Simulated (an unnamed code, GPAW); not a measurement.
**1T-GeClBr under Sc2C(OH)2 MXene, AA': simulated STM images**

Wanted: filled- and empty-state images of 1T-GeClBr under Sc2C(OH)2 MXene, AA', with its work function.

Main program and level: GPAW 26.7.0 and the unnamed code; unnamed-code plane waves; layer without images along its normal, relaxation of atoms and in-plane cell, with D3(BJ) dispersion; PAW set soft_1, in the first sound run; inputs show where later runs differ.

### Step 1. The structure

The cell holds 10 atoms: 1 Br, 1 Ge, 1 Cl, 2 H, 2 O, 2 Sc and 1 C. Its edges and angles: a = 3.195 Å, b = 3.195 Å, c = 28.194 Å, α = 90.0°, β = 90.0°, γ = 120.0°. Regions: layer 1: 1T-GeClBr, 3 atoms (1 Br, 1 Ge and 1 Cl); layer 2: Sc2C(OH)2 MXene, 7 atoms (2 H, 2 O, 2 Sc and 1 C). Vacuum lies along c.

### Step 2. Relaxation

The atoms are relaxed first, since the surface dipole, and with it the work function, follows the positions of the outer layers.

File input.yaml:

```yaml
crystal:
  lattice:
    - [3.19486, 0.0, 0.0]
    - [-1.59743, 2.7668299215, 0.0]
    - [0.0, 0.0, 28.1941695135]
  atoms:
    - { symbol: Br, position: [0.6666666667, 0.3333333333, 0.2837466092] }
    - { symbol: Ge, position: [0.0, 0.0, 0.3367524057] }
    - { symbol: Cl, position: [0.3333333333, 0.6666666667, 0.3789611144] }
    - { symbol: H, position: [0.0, 0.0, 0.474725595] }
    - { symbol: O, position: [0.0, 0.0, 0.5094845547] }
    - { symbol: Sc, position: [0.6666666667, 0.3333333333, 0.5503409661] }
    - { symbol: C, position: [0.3333333333, 0.6666666667, 0.5954894929] }
    - { symbol: Sc, position: [0.0, 0.0, 0.6406380197] }
    - { symbol: O, position: [0.6666666667, 0.3333333333, 0.6814944311] }
    - { symbol: H, position: [0.6666666667, 0.3333333333, 0.7162533908] }
  periodic: [true, true, false]
kpoints:
  mp_grid: { grid: [12, 12, 1] }
hamiltonian:
  xc: pbe
  dispersion: d3bj
  pseudopotentials: { kind: paw, paw: { folder: soft_1 } }
scf:
  occupations: { method: fermi_dirac, width: 0.05 }
relax:
  f_tol: 0.01
  max_steps: 90
  cell: {}
```

On the command line:

```sh
dft run input.yaml --threads 4 --pin off --max-ram 8192MiB --backend cpu --events-out ev --progress --plain --runs-dir out
```

Numbers of over 12 decimals in the logs are rounded to 6 here.

Log:

```text
Warning: crystal.periodic: the lattice vector that does not repeat stood 0.000° off the slab's normal, 28.194 Å along it as the deck builds it. The run solves the slab on a vector along the normal, 48.188 Å long, with every atom where it was (on the deck's vector they left 16.00 Å outside them, and the widest stretch free of ions among them is 2.70 Å). A fractional position that the run reports is one of the run's ce [...]
crystal.periodic: the lattice vector that does not repeat stood 0.000° off the slab's normal, 28.194 Å along it as the deck builds it. The run solves the slab on a vector along the normal, 48.188 Å long, with every atom where it was (on the deck's vector they left 16.00 Å outside them, and the widest stretch free of ions among them is 2.70 Å). A fractional position that the run reports is one of the run's cell, which [...]
Engine: dft, aarch64-unknown-linux-gnu
Pseudopotentials: kind: paw
Pseudopotential: Br, paw, valence charge 7, recommended cutoff 420 eV (normal), soft_1/Br.paw
Pseudopotential: Ge, paw, valence charge 14, recommended cutoff 420 eV (normal), soft_1/Ge.paw
Pseudopotential: Cl, paw, valence charge 7, recommended cutoff 420 eV (normal), soft_1/Cl.paw
Pseudopotential: H, paw, valence charge 1, recommended cutoff 420 eV (normal), soft_1/H.paw
Pseudopotential: O, paw, valence charge 6, recommended cutoff 420 eV (normal), soft_1/O.paw
Pseudopotential: Sc, paw, valence charge 11, recommended cutoff 420 eV (normal), soft_1/Sc.paw
Pseudopotential: C, paw, valence charge 4, recommended cutoff 420 eV (normal), soft_1/C.paw
Functional definition: PBE
  parameter kappa = 0.804
  parameter beta = 0.066725
  exchange = pbe_x(kappa = kappa, mu = beta*pi^2/3)
  correlation = pbe_c(beta = beta)
Crystal: 10 atoms, lattice volume = 425.967 Å³
Basis set: ecut = 420 eV, 8429 PW (Γ), exchange–correlation on 48×48×648 points (8 copies of the dense FFT grid, shifted against one another)
Bands: 44, of which v1, the nominal top of the filled ones, is band 34 counted from 1 (33 counted from 0)
Symmetry: 6 space group operations
Space group: P3m1 (ITA 156), of the structure as read, at distance tolerance 7.5e-5 Å
k-points: 19 of 144 (time reversal used)
Non-local potential: Br, projectors of the file, l = 0: 2, l = 1: 2, l = 2: 2
Non-local potential: Ge, projectors of the file, l = 0: 2, l = 1: 2, l = 2: 3, l = 3: 1
Non-local potential: Cl, projectors of the file, l = 0: 2, l = 1: 2, l = 2: 1
Non-local potential: H, projectors of the file, l = 0: 2, l = 1: 1
Non-local potential: O, projectors of the file, l = 0: 2, l = 1: 2, l = 2: 1
Non-local potential: Sc, projectors of the file, l = 0: 3, l = 1: 2, l = 2: 3, l = 3: 1
Non-local potential: C, projectors of the file, l = 0: 2, l = 1: 2, l = 2: 1
PAW form: soft (Blöchl's): semilocal exchange-correlation on the pseudo side does not see the compensation charge
PAW one-centre angular grid: Br, 110 points (default); XC on 64 Gauss nodes
PAW one-centre angular grid: Ge, 590 points (default); XC on 64 Gauss nodes
PAW one-centre angular grid: Cl, 110 points (default); XC on 64 Gauss nodes
PAW one-centre angular grid: H, 110 points (default); XC on 64 Gauss nodes
PAW one-centre angular grid: O, 110 points (default); XC on 64 Gauss nodes
PAW one-centre angular grid: Sc, 590 points (default); XC on 64 Gauss nodes
PAW one-centre angular grid: C, 110 points (default); XC on 64 Gauss nodes
Initial wavefunctions: pseudopotential atomic-orbital guess
Functional: x = pbe(κ = 0.804, μ = 0.219515), c = pbe(β = 0.066725)
SCF iter   1: F=—  HF=-13865.044143 eV  |F-HF|=—  |Δ(HF+E_count)|=         —  Δρ=7.17e-2  dr2=3.11e2  ethr=3.10e-3  ⟨swp⟩=12.4  Hψ=5578  notcnv=0  defer=11
preconditioner: auto → LDOS  [metal: Δε(μ)=0.074 eV  Ē_g=10.630 eV  σ=0.050 eV  W_gap=0.32  n_scr=30 (ndim 8)  ℏωp=11.1 eV  f_vac=0.683  D(μ)=1.41/eV (n_scr^D=10)  β→1.0]
SCF iter   2: F=—  HF=-14035.088874 eV  |F-HF|=—  |Δ(HF+E_count)|=    1.70e2  Δρ=2.81e-1  dr2=2.88e4  ethr=3.10e-3  ⟨swp⟩=31.0  Hψ=18232  notcnv=0  defer=70  recentre
SCF iter   3: F=—  HF=-13859.142114 eV  |F-HF|=—  |Δ(HF+E_count)|=    1.76e2  Δρ=4.79e-2  dr2=2.27e2  ethr=3.10e-3  ⟨swp⟩=21.3  Hψ=12514  notcnv=0  defer=59
SCF iter   4: F=—  HF=-13855.319448 eV  |F-HF|=—  |Δ(HF+E_count)|=    3.82e0  Δρ=3.44e-2  dr2=7.39e1  ethr=3.10e-3  ⟨swp⟩=8.1  Hψ=2539  notcnv=0  defer=74
SCF iter   5: F=—  HF=-13852.860470 eV  |F-HF|=—  |Δ(HF+E_count)|=    2.46e0  Δρ=1.22e-2  dr2=4.57e0  ethr=3.10e-3  ⟨swp⟩=10.9  Hψ=3570  notcnv=0  defer=110
SCF iter   6: F=—  HF=-13852.437166 eV  |F-HF|=—  |Δ(HF+E_count)|=   4.23e-1  Δρ=1.08e-2  dr2=2.96e0  ethr=3.10e-3  ⟨swp⟩=9.5  Hψ=2853  notcnv=0  defer=87
SCF iter   7: F=—  HF=-13851.879098 eV  |F-HF|=—  |Δ(HF+E_count)|=   5.58e-1  Δρ=5.44e-3  dr2=1.82e0  ethr=3.10e-3  ⟨swp⟩=6.1  Hψ=1773  notcnv=0  defer=62
SCF iter   8: F=—  HF=-13851.638673 eV  |F-HF|=—  |Δ(HF+E_count)|=   2.40e-1  Δρ=2.60e-3  dr2=1.80e0  ethr=2.67e-3  ⟨swp⟩=3.9  Hψ=1159  notcnv=0  defer=54
SCF iter   9: F=—  HF=-13851.609533 eV  |F-HF|=—  |Δ(HF+E_count)|=   2.91e-2  Δρ=1.84e-3  dr2=1.40e0  ethr=2.65e-3  ⟨swp⟩=4.2  Hψ=1051  notcnv=0  defer=59
SCF iter  10: F=—  HF=-13851.445857 eV  |F-HF|=—  |Δ(HF+E_count)|=   1.64e-1  Δρ=1.85e-3  dr2=7.78e-1  ethr=2.06e-3  ⟨swp⟩=4.1  Hψ=1226  notcnv=0  defer=52
SCF iter  11: F=—  HF=-13851.240352 eV  |F-HF|=—  |Δ(HF+E_count)|=   2.06e-1  Δρ=4.87e-3  dr2=6.41e-1  ethr=1.14e-3  ⟨swp⟩=10.8  Hψ=2681  notcnv=0  defer=87
SCF iter  12: F=—  HF=-13851.133969 eV  |F-HF|=—  |Δ(HF+E_count)|=   1.06e-1  Δρ=2.59e-3  dr2=1.11e-1  ethr=9.42e-4  ⟨swp⟩=7.9  Hψ=1877  notcnv=0  defer=88
SCF iter  13: F=—  HF=-13851.129460 eV  |F-HF|=—  |Δ(HF+E_count)|=   4.51e-3  Δρ=7.62e-4  dr2=8.03e-3  ethr=1.63e-4  ⟨swp⟩=7.7  Hψ=2445  notcnv=0  defer=80
SCF iter  14: F=—  HF=-13851.130089 eV  |F-HF|=—  |Δ(HF+E_count)|=   6.29e-4  Δρ=5.10e-4  dr2=5.51e-3  ethr=1.18e-5  ⟨swp⟩=5.9  Hψ=1980  notcnv=0  defer=60
SCF iter  15: F=—  HF=-13851.129473 eV  |F-HF|=—  |Δ(HF+E_count)|=   6.16e-4  Δρ=2.55e-4  dr2=3.82e-3  ethr=8.11e-6  ⟨swp⟩=4.3  Hψ=1520  notcnv=0  defer=50
SCF iter  16: F=—  HF=-13851.129492 eV  |F-HF|=—  |Δ(HF+E_count)|=   1.85e-5  Δρ=1.91e-4  dr2=5.52e-3  ethr=5.62e-6  ⟨swp⟩=4.3  Hψ=1242  notcnv=0  defer=44
SCF iter  17: F=—  HF=-13851.129331 eV  |F-HF|=—  |Δ(HF+E_count)|=   1.61e-4  Δρ=8.88e-5  dr2=1.04e-3  ethr=5.62e-6  ⟨swp⟩=3.2  Hψ=1059  notcnv=0  defer=37
SCF iter  18: F=—  HF=-13851.129287 eV  |F-HF|=—  |Δ(HF+E_count)|=   4.36e-5  Δρ=2.34e-5  dr2=5.14e-5  ethr=1.52e-6  ⟨swp⟩=2.4  Hψ=1022  notcnv=0  defer=35
[...]
relax step   7: F+E_penalty+E_count = -13855.45847672 eV  Δ(F+E_penalty+E_count) = -2.529e-3 eV  max|allowed force component| = 4.302e-2 eV/Å  Δτ_max = 0.0354 Å  P = -0.171 N/m  Ω = 477.368 Å³  energy of the carried Pulay correction = -1.838e-2 eV  fix = [c, alpha, beta]  reactions: c -0.000 N/m  (7 SCF iters, dr2 threshold 2.58e-7 eV, accepted)
relax step   8: F+E_penalty+E_count = -13855.45878588 eV  Δ(F+E_penalty+E_count) = -3.092e-4 eV  max|allowed force component| = 2.920e-2 eV/Å  Δτ_max = 0.0131 Å  P = -0.039 N/m  Ω = 477.133 Å³  energy of the carried Pulay correction = -1.830e-2 eV  fix = [c, alpha, beta]  reactions: c -0.000 N/m  (7 SCF iters, dr2 threshold 1.16e-7 eV, accepted)
relax step   9: F+E_penalty+E_count = -13855.45884106 eV  Δ(F+E_penalty+E_count) = -5.518e-5 eV  max|allowed force component| = 1.137e-2 eV/Å  Δτ_max = 0.0024 Å  P = -0.026 N/m  Ω = 477.072 Å³  energy of the carried Pulay correction = -1.828e-2 eV  fix = [c, alpha, beta]  reactions: c -0.000 N/m  (6 SCF iters, dr2 threshold 5.33e-8 eV, accepted)
relax step  10: F+E_penalty+E_count = -13855.45887411 eV  Δ(F+E_penalty+E_count) = -3.306e-5 eV  max|allowed force component| = 2.486e-3 eV/Å  Δτ_max = 0.0009 Å  P = -0.003 N/m  Ω = 476.995 Å³  energy of the carried Pulay correction = -1.825e-2 eV  fix = [c, alpha, beta]  reactions: c -0.000 N/m  (7 SCF iters, dr2 threshold 8.08e-9 eV, accepted)
relax step  11: F+E_penalty+E_count = -13855.49417833 eV  Δ(F+E_penalty+E_count) = -3.530e-2 eV  max|allowed force component| = 6.054e-3 eV/Å  Δτ_max = 0.0000 Å  P = +0.621 N/m  Ω = 476.995 Å³  fix = [c, alpha, beta]  reactions: c +0.000 N/m  stress off target by 6.21e-1 N/m on what of the cell is left free  SCF on the basis re-selected at this cell (its energy is not comparable with the rows above)  (10 SCF iters)
relax step  12: F+E_penalty+E_count = -13855.49449151 eV  Δ(F+E_penalty+E_count) = -3.132e-4 eV  max|allowed force component| = 1.111e-2 eV/Å  Δτ_max = 0.0057 Å  P = +0.114 N/m  Ω = 478.932 Å³  energy of the carried Pulay correction = -6.159e-4 eV  fix = [c, alpha, beta]  reactions: c +0.000 N/m  (5 SCF iters, dr2 threshold 1.96e-7 eV, accepted)
relax step  13: F+E_penalty+E_count = -13855.49438597 eV  Δ(F+E_penalty+E_count) = +1.055e-4 eV  max|allowed force component| = 3.235e-3 eV/Å  Δτ_max = 0.0066 Å  P = +0.006 N/m  Ω = 479.447 Å³  energy of the carried Pulay correction = -7.831e-4 eV  fix = [c, alpha, beta]  reactions: c +0.000 N/m  (8 SCF iters, dr2 threshold 7.71e-9 eV, accepted)
iter 1 solved again at ethr=7.33e-7 eV; its pass at ethr=3.10e-3 eV (dr2=4.99e-4 eV) is discarded
SCF iter   1: F=—  HF=-13855.494372 eV  |F-HF|=—  |Δ(HF+E_count)|=         —  Δρ=3.24e-5  dr2=2.83e-7  ethr=7.33e-7  ⟨swp⟩=5.4  Hψ=7939  notcnv=0  defer=1
eigensolver tolerance schedule: the retry pair's looser diagonalisation over-reported the residual by 1760.78 of it (diagonalisation noise at 0.71 of the residual, at the tolerance the schedule requests for it); recorded, not acted on — ethr = c·dr2/N_el stays at c = 1.0e-1
preconditioner: auto → LDOS  [metal: Δε(μ)=0.061 eV  Ē_g=8.842 eV  σ=0.050 eV  W_gap=0.29  n_scr=30 (ndim 8)  ℏωp=10.5 eV  f_vac=0.689  D(μ)=2.28/eV (n_scr^D=14)  β→1.0]
SCF iter   2: F=—  HF=-13855.495091 eV  |F-HF|=—  |Δ(HF+E_count)|=   7.19e-4  Δρ=6.34e-6  dr2=5.54e-7  ethr=4.16e-10  ⟨swp⟩=5.1  Hψ=3033  notcnv=0  defer=3
SCF iter   3: F=—  HF=-13855.495091 eV  |F-HF|=—  |Δ(HF+E_count)|=   8.50e-8  Δρ=2.46e-6  dr2=4.09e-8  ethr=4.16e-10  ⟨swp⟩=2.1  Hψ=1258  notcnv=0  defer=3
SCF iter   4: F=—  HF=-13855.495091 eV  |F-HF|=—  |Δ(HF+E_count)|=   4.38e-7  Δρ=1.86e-6  dr2=2.44e-8  ethr=6.02e-11  ⟨swp⟩=2.9  Hψ=1533  notcnv=0  defer=3
SCF iter   5: F=—  HF=-13855.495091 eV  |F-HF|=—  |Δ(HF+E_count)|=   3.92e-7  Δρ=7.03e-7  dr2=3.69e-9  ethr=3.58e-11  ⟨swp⟩=2.1  Hψ=1173  notcnv=0  defer=3
SCF iter   6: F=—  HF=-13855.495091 eV  |F-HF|=—  |Δ(HF+E_count)|=   3.80e-8  Δρ=1.79e-7  dr2=3.00e-10  ethr=5.42e-12  ⟨swp⟩=2.4  Hψ=1272  notcnv=0  defer=3
SCF iter   7: F=-13855.495091 eV  HF=-13855.495091 eV  |F-HF|=2.95e-10  |Δ(HF+E_count)|=   1.63e-8  Δρ=3.93e-8  dr2=1.63e-11  ethr=1.00e-12  ⟨swp⟩=7.6  Hψ=5206  notcnv=0
SCF 14 converged in 7 iterations: F = -13855.495091 eV  dr2 = 1.63e-11
relax step  14: F+E_penalty+E_count = -13855.49509132 eV  Δ(F+E_penalty+E_count) = -7.053e-4 eV  max|allowed force component| = 3.209e-3 eV/Å  Δτ_max = 0.0000 Å  P = +0.009 N/m  Ω = 479.447 Å³  fix = [c, alpha, beta]  reactions: c +0.000 N/m  stress off target by 9.33e-3 N/m on what of the cell is left free  SCF on the basis re-selected at this cell (its energy is not comparable with the rows above)  (7 SCF iters)
basis re-selected at this cell: Δ(F+E_penalty+E_count) = -7.053e-4 eV, ΔP = +0.004 N/m vs the last step (what re-selecting the basis moved, of the pressure what is left beyond the Pulay correction that the steps carried, after the strain that the cell walked since its last selection, with what the two solves' SCF thresholds leave and, on support functions, any second-order correction that the steps lacked; it is no m [...]
SCF converged after 7 iterations
Free energy (F): -13855.495091 eV
Harris-Foulkes:  -13855.495091 eV  (|F-HF|=2.95e-10)
Internal energy: -13855.476391 eV  (E = F + TS)
E sigma→0 (E₀):  -13855.485741 eV
Entropy (-TS):   -0.018700 eV (-1.870 meV/atom)
Fermi energy:    -2.901904 eV
--- Per-component energies (eV) ---
  E_band       = -1289.179239
  E_kinetic    = 1240.679535
  E_local      = -323727.769116  (includes V_loc(G=0)·N_el)
  E_nonlocal   = 704.645478
  E_hartree    = 160990.847723
  E_xc         = -758.128010
  E_vxc        = -767.720219  (∫ρ·V_xc dr)
  E_paw        = -7382.649061  (= ΣΔE_a)
  E_vpaw       = -720.709654  (= ΣTr[D̂ρ^β])
  E_aug_tail   = -0.000228  (compensation charges beyond the density's cutoff)
  E_ewald      = 155078.708350
  E_disp       = -1.811062  (pairwise vdW)
  E_smearing   = -0.018700  (= −TS)
  E_closure    = -0.000000  (closes the sum)
  Σ components = -13855.495091   (vs F -13855.495091, Δ=0.00e0)
--- Forces (eV/Å), atoms counted from 1 ---
  atom   1  Br     0.00000000    -0.00000000     0.00040360
  atom   2  Ge    -0.00000000    -0.00000000    -0.00312444
  atom   3  Cl     0.00000000     0.00000000     0.00320886
  atom   4  H      0.00000000     0.00000000    -0.00040046
  atom   5  O      0.00000000     0.00000000     0.00004963
  atom   6  Sc    -0.00000000    -0.00000000     0.00067559
  atom   7  C     -0.00000000    -0.00000000     0.00115652
  atom   8  Sc     0.00000000     0.00000000    -0.00176792
  atom   9  O     -0.00000000    -0.00000000    -0.00108755
  atom  10  H     -0.00000000    -0.00000000     0.00088399
  max |Σ_I F_I| component: 2.18e-6 eV/Å
--- 2D stress c σ (N/m, compression-positive) ---
        0.009325       0.000000      -0.000000
        0.000000       0.009325       0.000000
       -0.000000       0.000000       0.000000
  P = ½ c Tr σ = 0.0093 N/m
--- Relaxed structure (12 steps of the walk, 12 accepted, 2 SCFs on fresh bases) ---
  F+E_penalty+E_count = -13855.49509132 eV   max|allowed force component| = 3.209e-3 eV/Å   (the final SCF, on the basis selected at the relaxed cell)
  cell:  # Å, volume = 479.4467 Å³
    - [3.389486, 0, 0]
    - [-1.694743, 2.935381, 0]
    - [0, 0, 48.188339]
  atoms:
    - { symbol: Br, position: [0.666667, 0.333333, 0.158990] }
    - { symbol: Ge, position: [1.0519730743654227e-17, -2.3868744790854186e-18, 0.199067] }
    - { symbol: Cl, position: [0.333333, 0.666667, 0.237322] }
    - { symbol: H, position: [3.3813548167012187e-18, -4.426410458214894e-18, 0.276628] }
    - { symbol: O, position: [3.0814217030489975e-18, -4.512105633544109e-18, 0.296832] }
    - { symbol: Sc, position: [0.666667, 0.333333, 0.320059] }
    - { symbol: C, position: [0.333333, 0.666667, 0.346890] }
    - { symbol: Sc, position: [8.552873231207349e-19, -5.148144027809305e-18, 0.372581] }
    - { symbol: O, position: [0.666667, 0.333333, 0.397583] }
    - { symbol: H, position: [0.666667, 0.333333, 0.417691] }
```

Wall time 2.7 min (4 threads of Arm Neoverse V1, shared host); peak memory 1.1 GiB; 10 min of CPU time.

The steps of the relaxation:

| step | energy less that of the first step (eV) | largest force component (eV/Å) | volume (Å³) |
| --- | --- | --- | --- |
| 1 | 0.0000 | 6.6824 | 425.97 |
| 2 | -2.6961 | 4.2191 | 444.05 |
| 3 | -3.9022 | 1.8257 | 456.25 |
| 4 | -4.2917 | 0.4597 | 470.79 |
| 5 | -4.3263 | 0.1889 | 476.61 |
| 6 | -4.3266 | 0.0643 | 478.95 |
| 7 | -4.3291 | 0.0430 | 477.37 |
| 8 | -4.3294 | 0.0292 | 477.13 |
| 9 | -4.3295 | 0.0114 | 477.07 |
| 10 | -4.3295 | 0.0025 | 477.00 |
| 11* | -4.3648 | 0.0061 | 477.00 |
| 12 | -4.3651 | 0.0111 | 478.93 |
| 13 | -4.3650 | 0.0032 | 479.45 |
| 14* | -4.3657 | 0.0032 | 479.45 |

Relaxation steps marked * repeat the geometry before them on a plane-wave basis chosen anew for their cell, so energy and pressure can jump there.

Forces are held to the 6 operations that the run works with; a distortion that breaks them can't arise in this run.

| cell as run | before | after | change |
| --- | --- | --- | --- |
| a (Å) | 3.195 | 3.389 | +6.1 % |
| b (Å) | 3.195 | 3.389 | +6.1 % |

The atoms that moved most (Å, along periodic axes as changes of fractional coordinates times the final cell, across vacuum about the mean position):

| atom | dx | dy | dz | length |
| --- | --- | --- | --- | --- |
| Cl3 | 0.000 | 0.000 | 0.752 | 0.752 |
| Br1 | 0.000 | 0.000 | -0.339 | 0.339 |
| Sc8 | 0.000 | 0.000 | -0.108 | 0.108 |
| Ge2 | 0.000 | 0.000 | 0.098 | 0.098 |
| Sc6 | 0.000 | 0.000 | -0.093 | 0.093 |
| C7 | 0.000 | 0.000 | -0.073 | 0.073 |
| H10 | 0.000 | 0.000 | -0.066 | 0.066 |
| O5 | 0.000 | 0.000 | -0.061 | 0.061 |

This step gave:

| Property | Result |
| --- | --- |
| free energy | -13855.4951 eV |
| smearing term TS | 0.01870 eV |
| symmetry operations | 6 |

The relaxation lowered the energy of the cell by 4.37 eV.

[end of part 1 of 3]

[Logs are printed without paths, hosts, clocks, repeated set-up lines and the standing remarks that a program may print on its own settings, such as how far it seeks lower states.]

[Hosts, paths, dates, database ids (printed as entryN), source tags and the programs' standing remarks are cut or masked in the printed files.]
